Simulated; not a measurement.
Computed results, one entry a study.

### Twisted h-ZnO/Janus MoSSe double bilayer, 27.80° (130 atoms): geometry optimisation

The cell holds 130 atoms: 26 Zn, 26 O, 26 Mo, 26 S and 26 Se. Its edges and angles: a = 11.736 Å, b = 11.736 Å, c = 28.730 Å, α = 90.0°, β = 90.0°, γ = 120.0°. It derives from ZnO and MoSeS. h-ZnO (a = 3.29 A) under Janus MoSSe (a = 3.22 A), double bilayer, commensurate cell of 13 unit cells a layer, twist 27.80 deg, both strained to the mean lattice constant; facing atoms 3.44, 3.47, 3.36 A apart; 12 A of vacuum; flat layers, displaced by a Gaussian of 0.01 A; then relaxed. Regions: layer 1, 26 atoms (13 Zn and 13 O); layer 2, 26 atoms (13 Zn and 13 O); layer 3, 39 atoms (13 Mo, 13 S and 13 Se); layer 4, 39 atoms (13 Mo, 13 S and 13 Se). Vacuum lies along c.

```yaml
method: Kohn-Sham DFT, PBE+D3(BJ), PAW (set soft_2, large core), plane waves
program: unnamed code
settings_of_one_run: cutoff 420 eV, 1×1×1 k-mesh, fixed occupations
cost: 4 runs, 12 min in all on 8 threads of Arm Neoverse V2, shared host (the runs of this entry)
notes: One k-point samples the zone, so gaps and level spacings can miss the band edges. The program’s warnings: datasets by core and xc potential rough in thin density.
energy_change_in_the_relaxation: -21.78 meV/atom
r_m_s_displacement: 0.59 Å
largest_displacement: 1.215 Å
free_energy_per_atom: -2465.3281 eV/atom
r_m_s_force_component: 0.0051 eV/Å
spacing_of_highest_filled_and_lowest_empty_level: 0.6246 eV
wall_time_of_the_3_dft_runs: 12 min
```

Relaxation lowers the energy by 21.8 meV/atom and moves atoms by 0.59 Å r.m.s.; the r.m.s. force component goes from 0.19 to 0.0051 eV/Å, and the gap from 1.05 to 0.625 eV. First to last step the energy falls by 2.832 eV; the largest move, 1.21 Å, is that of O22, with 4 other atoms within 2 % of it.

[Logs are printed without paths, hosts, clocks, repeated set-up lines and the standing remarks that a program may print on its own settings, such as how far it seeks lower states.]

[Hosts, paths, dates, database ids (printed as entryN), source tags and the programs' standing remarks are cut or masked in the printed files.]
